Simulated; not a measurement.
# Os(0001) / 4.0 Å vacuum / Ru(0001) under bias

Aim: the current through Os(0001) / 4.0 Å vacuum / Ru(0001) against voltage, with the density solved under bias.

Program: an electronic-structure code. Level of theory: plane-wave DFT, PBEsol, PAW files; density and current solved under bias between two reservoirs (Landauer), atoms on ideal sites; PAW set soft_1. Results are calculated unless marked as measured.

## (1) Set-up

The cell holds 24 atoms: 12 Os and 12 Ru. Cell: a = 2.734 Å, b = 2.734 Å, c = 64.824 Å, α = 90.0°, β = 90.0°, γ = 120.0°. It derives from Os and Ru. Regions: left lead, 12 atoms (12 Os); right lead, 12 atoms (12 Ru). Vacuum lies along c.

## (2) Under bias

The density is solved on a 8×8 mesh with one point along the slab's normal, since vacuum closes the cell; the transmission takes a finer 18×18 mesh, because tunnelling weighs small parts of the zone. The current is taken at 300 K, and the energy step of 0.036 eV resolves that Fermi function; the density is filled with the wider smearing of 0.1 eV, which the coarser mesh needs. The outer part of each lead acts as a reservoir. Both signs of the bias are run because the two electrodes differ.

Input file input.yaml:

```yaml
crystal:
  lattice:
    - [2.7341, 0.0, 0.0]
    - [-1.36705, 2.3678000565, 0.0]
    - [0.0, 0.0, 64.8237932621]
  atoms:
    - { symbol: Os, position: [0.3333333333, 0.6666666667, 0.1079850414] }
    - { symbol: Os, position: [0.6666666667, 0.3333333333, 0.1413038259] }
    - { symbol: Os, position: [0.3333333333, 0.6666666667, 0.1746226105] }
    - { symbol: Os, position: [0.6666666667, 0.3333333333, 0.207941395] }
    - { symbol: Os, position: [0.3333333333, 0.6666666667, 0.2412601795] }
    - { symbol: Os, position: [0.6666666667, 0.3333333333, 0.2745789641] }
    - { symbol: Os, position: [0.3333333333, 0.6666666667, 0.3078977486] }
    - { symbol: Os, position: [0.6666666667, 0.3333333333, 0.3412165331] }
    - { symbol: Os, position: [0.3333333333, 0.6666666667, 0.3745353176] }
    - { symbol: Os, position: [0.6666666667, 0.3333333333, 0.4078541022] }
    - { symbol: Os, position: [0.3333333333, 0.6666666667, 0.4411728867] }
    - { symbol: Os, position: [0.6666666667, 0.3333333333, 0.4744916712] }
    - { symbol: Ru, position: [0.6666666667, 0.3333333333, 0.5361974092] }
    - { symbol: Ru, position: [0.3333333333, 0.6666666667, 0.5685444591] }
    - { symbol: Ru, position: [0.6666666667, 0.3333333333, 0.6008915091] }
    - { symbol: Ru, position: [0.3333333333, 0.6666666667, 0.633238559] }
    - { symbol: Ru, position: [0.6666666667, 0.3333333333, 0.665585609] }
    - { symbol: Ru, position: [0.3333333333, 0.6666666667, 0.6979326589] }
    - { symbol: Ru, position: [0.6666666667, 0.3333333333, 0.7302797089] }
    - { symbol: Ru, position: [0.3333333333, 0.6666666667, 0.7626267588] }
    - { symbol: Ru, position: [0.6666666667, 0.3333333333, 0.7949738087] }
    - { symbol: Ru, position: [0.3333333333, 0.6666666667, 0.8273208587] }
    - { symbol: Ru, position: [0.6666666667, 0.3333333333, 0.8596679086] }
    - { symbol: Ru, position: [0.3333333333, 0.6666666667, 0.8920149586] }
kpoints:
  mp_grid: { grid: [8, 8, 1] }
hamiltonian:
  xc: pbesol
  pseudopotentials: { kind: paw, paw: { folder: soft_1 }, xc_functional: pbe }
scf:
  occupations: { method: fermi_dirac, width: 0.1 }
  max_iter: 80
output:
  current_voltage:
    leads: [[5, 7], [17, 19]]
    bias: [0.5, -0.5, 1.0, -1.0]
    kmesh: [18, 18]
    de: 0.036
    electrode_ends: [11, 12]
  write_potential: true
  write_density: true
  volumetric_format: npy
  elf: true
```

On the command line:

```bash
dft run input.yaml --threads 4 --pin off --max-ram 15360MiB --backend cpu --events-out ev --progress --plain --runs-dir out
```

Numbers of over 12 decimals in the logs are rounded to 6 here.

What it wrote:

```text
Engine: dft, aarch64-unknown-linux-gnu
Pseudopotentials: kind: paw
Pseudopotential: Os, paw, valence charge 16, recommended cutoff 420 eV (normal), soft_1/Os.paw
Pseudopotential: Ru, paw, valence charge 16, recommended cutoff 420 eV (normal), soft_1/Ru.paw
Functional definition: PBEsol
  exchange = pbesol_x
  correlation = pbesol_c
Crystal: 24 atoms, lattice volume = 419.656 Å³
Basis set: ecut = 420 eV, 8239 PW (Γ)
Bands: 231, of which v1, the nominal top of the filled ones, is band 192 counted from 1 (191 counted from 0)
Symmetry: 6 space group operations
Space group: P3m1 (ITA 156), of the structure as read, at distance tolerance 7.5e-5 Å
k-points: 10 of 64 (time reversal used)
Non-local potential: Os, projectors of the file, l = 0: 3, l = 1: 2, l = 2: 2, l = 3: 1
Non-local potential: Ru, projectors of the file, l = 0: 3, l = 1: 2, l = 2: 2, l = 3: 1
PAW form: soft (Blöchl's): semilocal exchange-correlation on the pseudo side does not see the compensation charge
PAW frozen core: Os, regenerated for the run's functional, and the local potential with it (the file was generated under x = pbe(κ = 0.804, μ = 0.219515), c = pbe(β = 0.066725))
PAW frozen core: Ru, regenerated for the run's functional, and the local potential with it (the file was generated under x = pbe(κ = 0.804, μ = 0.219515), c = pbe(β = 0.066725))
PAW one-centre angular grid: Os, 590 points (default); XC on 64 Gauss nodes
PAW one-centre angular grid: Ru, 590 points (default); XC on 64 Gauss nodes
Initial density: superposition of atomic densities (neutral atoms: chi_scale 0, normalization atom)
Initial wavefunctions: pseudopotential atomic-orbital guess
Functional: x = pbesol(κ = 0.804, μ = 0.123457), c = pbesol(β = 0.046)
SCF iter   1: F=—  HF=-204835.176933 eV  |F-HF|=—  |Δ(HF+E_count)|=         —  Δρ=1.02e-1  dr2=1.16e3  ethr=3.10e-3  ⟨swp⟩=7.0  Hψ=8961  notcnv=0  defer=12
preconditioner: auto → LDOS  [metal: Δε(μ)=0.027 eV  Ē_g=5.795 eV  σ=0.100 eV  W_gap=0.07  n_scr=108 (ndim 8)  ℏωp=25.1 eV  f_vac=0.177  D(μ)=17.72/eV (n_scr^D=146)  β→1.0]
SCF iter   2: F=—  HF=-204833.253803 eV  |F-HF|=—  |Δ(HF+E_count)|=    1.92e0  Δρ=9.44e-2  dr2=1.03e2  ethr=3.10e-3  ⟨swp⟩=3.3  Hψ=6046  notcnv=0  defer=24
SCF iter   3: F=—  HF=-204821.968592 eV  |F-HF|=—  |Δ(HF+E_count)|=    1.13e1  Δρ=1.06e-2  dr2=9.64e0  ethr=3.10e-3  ⟨swp⟩=3.0  Hψ=5822  notcnv=0  defer=25
SCF iter   4: F=—  HF=-204821.819692 eV  |F-HF|=—  |Δ(HF+E_count)|=   1.49e-1  Δρ=3.71e-3  dr2=3.19e-1  ethr=2.51e-3  ⟨swp⟩=2.0  Hψ=3430  notcnv=0  defer=25
SCF iter   5: F=—  HF=-204821.781681 eV  |F-HF|=—  |Δ(HF+E_count)|=   3.80e-2  Δρ=1.25e-3  dr2=1.11e-1  ethr=8.32e-5  ⟨swp⟩=3.0  Hψ=4153  notcnv=0  defer=25
SCF iter   6: F=—  HF=-204821.779235 eV  |F-HF|=—  |Δ(HF+E_count)|=   2.45e-3  Δρ=6.19e-4  dr2=1.94e-2  ethr=2.90e-5  ⟨swp⟩=1.5  Hψ=2524  notcnv=0  defer=25
SCF iter   7: F=—  HF=-204821.778897 eV  |F-HF|=—  |Δ(HF+E_count)|=   3.39e-4  Δρ=1.81e-4  dr2=1.13e-3  ethr=5.06e-6  ⟨swp⟩=2.0  Hψ=3175  notcnv=0  defer=25
SCF iter   8: F=—  HF=-204821.778920 eV  |F-HF|=—  |Δ(HF+E_count)|=   2.35e-5  Δρ=7.34e-5  dr2=1.50e-4  ethr=2.93e-7  ⟨swp⟩=2.0  Hψ=3165  notcnv=0  defer=25
SCF iter   9: F=—  HF=-204821.778927 eV  |F-HF|=—  |Δ(HF+E_count)|=   6.81e-6  Δρ=4.20e-5  dr2=1.19e-4  ethr=3.91e-8  ⟨swp⟩=2.2  Hψ=3277  notcnv=0  defer=25
SCF iter  10: F=—  HF=-204821.778930 eV  |F-HF|=—  |Δ(HF+E_count)|=   2.76e-6  Δρ=1.41e-5  dr2=3.37e-6  ethr=3.09e-8  ⟨swp⟩=2.0  Hψ=3074  notcnv=0  defer=25
SCF iter  11: F=—  HF=-204821.779339 eV  |F-HF|=—  |Δ(HF+E_count)|=   4.09e-4  Δρ=6.47e-6  dr2=7.79e-7  ethr=8.79e-10  ⟨swp⟩=2.9  Hψ=4277  notcnv=0  defer=25
SCF iter  12: F=—  HF=-204821.779339 eV  |F-HF|=—  |Δ(HF+E_count)|=   2.24e-9  Δρ=2.78e-6  dr2=1.52e-7  ethr=2.03e-10  ⟨swp⟩=2.1  Hψ=3319  notcnv=0  defer=25
SCF iter  13: F=-204821.779339 eV  HF=-204821.779339 eV  |F-HF|=2.44e-8  |Δ(HF+E_count)|=   2.87e-8  Δρ=1.47e-6  dr2=3.05e-8  ethr=2.60e-11  ⟨swp⟩=8.0  Hψ=6117  notcnv=0
SCF 1 converged in 13 iterations: F = -204821.779339 eV  dr2 = 3.05e-8
[...]
bias +0 V, iteration  1: dr2 2.44e-1 eV, mean Fermi level 18.2164 eV
bias +0 V, iteration  2: dr2 1.29e-2 eV, mean Fermi level 18.2205 eV
bias +0 V, iteration  3: dr2 1.73e-3 eV, mean Fermi level 18.2192 eV
bias +0 V, iteration  4: dr2 1.90e-4 eV, mean Fermi level 18.2200 eV
bias +0 V, iteration  5: dr2 5.52e-6 eV, mean Fermi level 18.2203 eV
bias +0 V, iteration  6: dr2 4.15e-7 eV, mean Fermi level 18.2204 eV
bias +0 V, iteration  7: dr2 5.58e-8 eV, mean Fermi level 18.2204 eV
bias +0.5 V, iteration  1: dr2 2.96e2 eV, mean Fermi level 18.2720 eV
bias +0.5 V, iteration  2: dr2 5.34e1 eV, mean Fermi level 18.2441 eV
bias +0.5 V, iteration  3: dr2 1.40e-1 eV, mean Fermi level 18.2283 eV
bias +0.5 V, iteration  4: dr2 4.09e-3 eV, mean Fermi level 18.2268 eV
bias +0.5 V, iteration  5: dr2 5.90e-4 eV, mean Fermi level 18.2271 eV
bias +0.5 V, iteration  6: dr2 4.91e-4 eV, mean Fermi level 18.2261 eV
bias +0.5 V, iteration  7: dr2 8.78e-6 eV, mean Fermi level 18.2267 eV
[...]
bias -1 V, iteration  7: dr2 5.97e-5 eV, mean Fermi level 18.2324 eV
bias -1 V, iteration  8: dr2 4.45e-6 eV, mean Fermi level 18.2323 eV
bias -1 V, iteration  9: dr2 5.77e-7 eV, mean Fermi level 18.2321 eV
bias -1 V, iteration 10: dr2 1.45e-7 eV, mean Fermi level 18.2322 eV
bias -1 V, iteration 11: dr2 2.59e-8 eV, mean Fermi level 18.2322 eV
transmission: 160 of 1591 steps passed
transmission: 319 of 1591 steps passed
[...]
transmission: 1628 of 1628 steps passed
WARN: The output density's exchange-correlation potential varies sharply where the density is thin. Do not read a vacuum level from v_tot or v_xc, or from such a field of the output density. On a cell that repeats whose density bears no net charge and no dipole along the vacuum's axis use v_es (v_loc + v_h of the components); under efield.dipole_correction with no amplitude use v_es + v_field, which holds any externa [...]
SCF converged after 13 iterations
Free energy (F): -204821.779339 eV
Harris-Foulkes:  -204821.779339 eV  (|F-HF|=2.44e-8)
Internal energy: -204821.190744 eV  (E = F + TS)
E sigma→0 (E₀):  -204821.485041 eV
Entropy (-TS):   -0.588594 eV (-24.525 meV/atom)
Fermi energy:    18.209746 eV
--- Per-component energies (eV) ---
  E_band       = -3890.521352
  E_kinetic    = 11408.035225
  E_local      = -678663.960414  (includes V_loc(G=0)·N_el)
  E_nonlocal   = 7365.206041
  E_hartree    = 333989.656868
  E_xc         = -4812.695363
  E_vxc        = -5515.968961  (∫ρ·V_xc dr)
  E_paw        = -148257.370194  (= ΣΔE_a)
  E_vpaw       = -6463.206938  (= ΣTr[D̂ρ^β])
  E_aug_tail   = 0.012560  (compensation charges beyond the density's cutoff)
  E_ewald      = 274143.909000
  E_core_change = 6.015532  (= ΣΔE_core)
  E_smearing   = -0.588594  (= −TS)
  E_closure    = -0.000000  (closes the sum)
  Σ components = -204821.779339   (vs F -204821.779339, Δ=0.00e0)
--- Band table (eV; the first three rows and the last of 10) ---
  k-point 0: bands = [... 188 lower, 16.8300, 16.8300, 17.0456, 17.0456, 17.1465, 17.1465, 17.1892, 17.4257, ... 35 higher]
  k-point 1: bands = [... 188 lower, 16.6871, 16.6990, 16.7812, 16.8432, 16.8746, 16.9065, 17.0069, 17.0157, ... 35 higher]
  k-point 2: bands = [... 188 lower, 17.3813, 17.3949, 17.4180, 17.5214, 17.6268, 17.7157, 17.7392, 17.7595, ... 35 higher]
  k-point 9: bands = [... 188 lower, 18.9053, 18.9640, 19.1883, 19.2057, 19.2201, 19.2293, 19.2631, 19.3315, ... 35 higher]
--- Current–voltage curve ---
  leads      : [5, 7] from 7.00 to 30.76 and [17, 19] from 34.76 to 57.82 Å, reservoirs outside 22.12 and 43.15
  electrodes : end at 30.76 and 34.76 Å
  density    : 254 bands, filled at a thermal energy of 1.000e-1 eV; current at 300 K
  bias (V)   current (A)   every other point   every other energy   edges, levels   drop (V)   electrons moved   misfit (meV)   iterations
        +0      0.0000e0            0.0000e0             0.0000e0        0.0000e0     +0.000            0.00e0           82.8   7
      +0.5     8.7032e-6           9.1240e-6            8.7009e-6       4.3841e-8     +0.379           2.00e-3          123.0   9
      -0.5    -7.6584e-6          -8.0717e-6           -7.6792e-6       2.4016e-9     -0.395          -2.72e-3           97.2   8
        +1     1.6839e-5           1.6994e-5            1.6831e-5       2.5127e-8     +0.753           3.43e-3          175.0   10
        -1    -1.4325e-5          -1.4179e-5           -1.4324e-5       3.4963e-8     -0.820          -7.87e-3          110.3   11
  At 0 V the conductance is 1.9845e-5 S, 3.0654e14 S/m².
```

It took 15 min on 4 threads of Arm Neoverse V1, shared host; peak memory 3 GiB; 48 min of CPU time.

In the SCF lines HF is the Harris–Foulkes energy and dr2 the Hartree energy of the density residual, in eV; the loop may stop once dr2 is under the threshold and the program's other checks hold. Hψ counts applications of the Hamiltonian.

This step gave:

```yaml
free_energy: -204821.7793 eV
energy_at_zero_smearing: -204821.4850 eV
fermi_energy: 18.21 eV
conductance_at_0_v: 3.07e14 S/m²
conductance_at_0_v_per_cell: 0.2561 G₀
current_at_0p5_v: 8.70e-6 A
voltage_drop_at_0p5_v: 0.3788 V
current_at_minus_0p5_v: -7.66e-6 A
voltage_drop_at_minus_0p5_v: -0.3949 V
current_at_1_v: 1.68e-5 A
voltage_drop_at_1_v: 0.7526 V
current_at_minus_1_v: -1.43e-5 A
voltage_drop_at_minus_1_v: -0.8200 V
cell_area: 6.474 Å²
i_v_at_the_lowest_positive_bias_per_cell: 0.2247 G₀
```

Cell area 6.474 Å². The current through one cell, I by bias:

```
bias (V)  current through one cell, I (μA)
  -1.000                             -14.3
  -0.500                             -7.66
   0.000                                 0
   0.500                              8.70
   1.000                              16.8
```

Curves for up to five of the biases; the window between the two Fermi levels is ±V/2. Transmission per spin, zone mean against energy, zero at the mean Fermi level; read off at these points:

```
energy (eV)    0 V  0.5 V  -0.5 V    1 V    -1 V
     -0.792      -      -       -  0.109  0.0559
     -0.720      -      -       -  0.132  0.0665
     -0.648      -      -       -  0.139  0.0896
     -0.612      -      -       -  0.157  0.0804
     -0.540      -  0.174   0.147  0.182  0.0755
     -0.468      -  0.183   0.153  0.192  0.0857
     -0.396      -  0.209   0.190  0.235  0.0894
     -0.360      -  0.224   0.181  0.227   0.124
     -0.288  0.204  0.226   0.178  0.227   0.146
     -0.216  0.213  0.233   0.157  0.209   0.174
     -0.180  0.216  0.211   0.151  0.205   0.170
     -0.144  0.207  0.199   0.156  0.198   0.168
     -0.108  0.211  0.217   0.160  0.213   0.186
     -0.036  0.266  0.194   0.161  0.189   0.156
      0.000  0.247  0.201   0.173  0.236   0.158
      0.036  0.276  0.201   0.198  0.260   0.166
      0.108  0.236  0.231   0.258  0.263   0.183
      0.144  0.231  0.276   0.259  0.229   0.217
      0.216  0.265  0.260   0.249  0.210   0.217
      0.288  0.312  0.262   0.296  0.230   0.247
      0.360      -  0.264   0.255  0.217   0.272
      0.396      -  0.239   0.262  0.216   0.261
      0.468      -  0.247   0.251  0.166   0.252
      0.540      -  0.205   0.262  0.140   0.220
      0.612      -      -       -  0.172   0.220
      0.648      -      -       -  0.169   0.256
      0.720      -      -       -  0.185   0.232
      0.792      -      -       -  0.218   0.260
```

Table of open channels of the leads at 0 V, zone mean by energy, zero at the Fermi level:

```
energy (eV)  channels left  channels right
     -0.288           1.23            1.38
     -0.252           1.23            1.38
     -0.216           1.23            1.38
     -0.180           1.23            1.43
     -0.144           1.23            1.54
     -0.108           1.21            1.54
     -0.072           1.19            1.49
     -0.036           1.28            1.49
      0.000           1.19            1.49
      0.036           1.23            1.45
      0.072           1.23            1.47
      0.108           1.26            1.47
      0.144           1.21            1.36
      0.180           1.21            1.32
      0.216           1.21            1.40
      0.252           1.21            1.43
      0.288           1.21            1.34
```

Hartree potential energy less that at 0 V, planar mean against z:

```
z (Å)  0.5 V (eV)  -0.5 V (eV)  1 V (eV)  -1 V (eV)
  0.0     0.00582      0.00198    0.0274     0.0109
  2.5       0.127       -0.118     0.267     -0.230
  5.0       0.239       -0.229     0.491     -0.454
  7.5       0.257       -0.248     0.527     -0.491
 10.0       0.255       -0.247     0.523     -0.489
 12.5       0.247       -0.240     0.510     -0.476
 15.0       0.234       -0.229     0.483     -0.461
 17.5       0.216       -0.219     0.448     -0.448
 20.0       0.207       -0.214     0.421     -0.436
 22.5       0.181       -0.201     0.357     -0.424
 25.0       0.170       -0.190     0.316     -0.405
 27.5       0.145       -0.155     0.248     -0.348
 30.0       0.143       -0.155     0.232     -0.339
 32.5     -0.0366      -0.0479    -0.133     -0.118
 35.0      -0.206        0.208    -0.394      0.400
 37.5      -0.157        0.170    -0.323      0.351
 40.0      -0.181        0.183    -0.371      0.361
 42.5      -0.193        0.191    -0.393      0.389
 45.0      -0.208        0.212    -0.414      0.439
 47.5      -0.214        0.218    -0.425      0.457
 50.0      -0.226        0.236    -0.444      0.487
 52.5      -0.236        0.246    -0.460      0.503
 55.0      -0.242        0.252    -0.472      0.511
 57.5      -0.243        0.252    -0.473      0.511
 60.0      -0.219        0.229    -0.422      0.465
 62.5      -0.106        0.114    -0.195      0.235
```

Electrostatic potential energy in the ca plane at fractional y = 0.333, with atoms of Os and Ru within 0.2 Å of it. With pseudopotentials it is smooth inside the atoms' cores, unlike the true potential.

Ten even steps from '0' (-67 eV) to '9' (23 eV), each cell a mean:
```
99853368988899853368999998633689988997434799
99731137999999730137999997200379999985101589
99620026999999620037999996100279999984000489
99731137999999731147999997300489999985101589
89864478987889864579999998755799888998546899
79988889976689988899999999988999767899888998
79999999875579999999999999999998756899999998
89987789986689987889999999888999867899888998
```
Columns run along c (16.0 Å, from fractional 0.38 to 0.63 of the cell; values clipped at the 3rd and 97th percentile), rows up along a (2.7 Å). Atoms in or near the plane, at fractional coordinates: Os at (0.41, 0.67), Os at (0.47, 0.67), Ru at (0.54, 0.67), Ru at (0.60, 0.67).

Valence density in the ca plane at fractional y = 0.333, with atoms of Os and Ru within 0.2 Å of it. It is the smooth field of the valence electrons, not physical close to the nuclei.

Ten even steps from '0' (0 e/Å³) to '9' (11 e/Å³), each cell a mean:
```
00013310000000013210000000133100000000232000
00036630000000136530000000377300000001585100
00147741000000147630000001498400000002797200
00035520000000035520000000366200000001574100
00012210000000012200000000122000000000121000
00000000001100000000000000000000011000000000
00000000001100000000000000000000011000000000
00000000001100000000000000000000010000000000
```
Columns run along c (16.0 Å, from fractional 0.38 to 0.63 of the cell), rows up along a (2.7 Å). Atoms in or near the plane, at fractional coordinates: Os at (0.41, 0.67), Os at (0.47, 0.67), Ru at (0.54, 0.67), Ru at (0.60, 0.67).

ELF in the ca plane at fractional y = 0.333, with atoms of Os and Ru within 0.2 Å of it. It is the smooth field of the valence electrons, not physical close to the nuclei.

Ten even steps from '0' (0.10) to '9' (0.61), each cell a mean:
```
45468864543345468862100002688544223334787433
54489984444344589994100004999844333436999634
54497794444444587894100005988843433337989734
44489984443345589983100004999844323436999634
45457754544435457752100002577433333333676333
33444444345533434443210012343332454333333333
33445544346633444555310023443332465223333322
34434434435534434443210012343332354333343332
```
Columns run along c (16.0 Å, from fractional 0.38 to 0.63 of the cell), rows up along a (2.7 Å). Atoms in or near the plane, at fractional coordinates: Os at (0.41, 0.67), Os at (0.47, 0.67), Ru at (0.54, 0.67), Ru at (0.60, 0.67).

The biased cycles converged, and the potential of a lead differs from one period to the next by at most 175 meV, more than the few hundredths of an eV wanted.

By hand: at 1 V the transmission averages 0.220 per spin between −V/2 and V/2, so I ≈ G0 T V = 7.748×10⁻⁵ S × 0.220 × 1 V = 1.7e-5 A, against 1.7e-5 A from the program's sum.

## (3) Differences of the sweep

This step: plane-wave DFT, PBEsol, PAW files; density and current solved under bias between two reservoirs (Landauer), differences of the sweep; PAW set soft_1.

Table of dI/dV by differences by bias:

```
bias (V)  dI/dV by differences (G0 a cell)
  -0.750                             0.172
  -0.250                             0.198
   0.250                             0.225
   0.750                             0.210
```

Rectification, by row:

```
|V| (V)  I(+V) / |I(-V)|
    0.5            1.136
      1            1.176
```

## (4) Summary of results

| Quantity | Value |
| --- | --- |
| conductance at 0 V | 3.1e14 S/m² |
| current density at -1 V | -2.21e14 A/m² |
| current density at -0.5 V | -1.18e14 A/m² |
| current density at 0.5 V | 1.34e14 A/m² |
| current density at 1 V | 2.60e14 A/m² |
| voltage drop at 1 V | 0.753 V |

**Reading.** The junction passes 2.6e14 A/m² at 1 V and has a conductance of 3.1e14 S/m² at 0 V. With 0.26 G0 per surface cell the junction lies between tunnelling and contact. 75.3 % of the bias falls between the cuts in the two leads at 1 V, the rest at the reservoirs. From 0.5 to 1 V in size, I/V changes by a factor of 0.97 on the positive branch (near linear) and 0.94 on the negative one (near linear). At ±1 V the current is 1.2 times larger when the lower lead has the higher Fermi level, and the half mesh gives the same sense (1.2). The leads' potential fails to repeat by up to 175 meV, more than the few hundredths of an eV wanted. On every other k-point the current differs by up to 5.4 % (at -0.5 V), a sign, though no proof, that the mesh serves. Spin-orbit coupling is left out, which matters for Os. Ru(0001) is stretched by 1.0 % in plane to fit Os(0001), at its own atomic volume.

[Logs are printed without paths, hosts, clocks, repeated set-up lines and the standing remarks that a program may print on its own settings, such as how far it seeks lower states.]

[Hosts, paths, dates, database ids (printed as entryN), source tags and the programs' standing remarks are cut or masked in the printed files.]
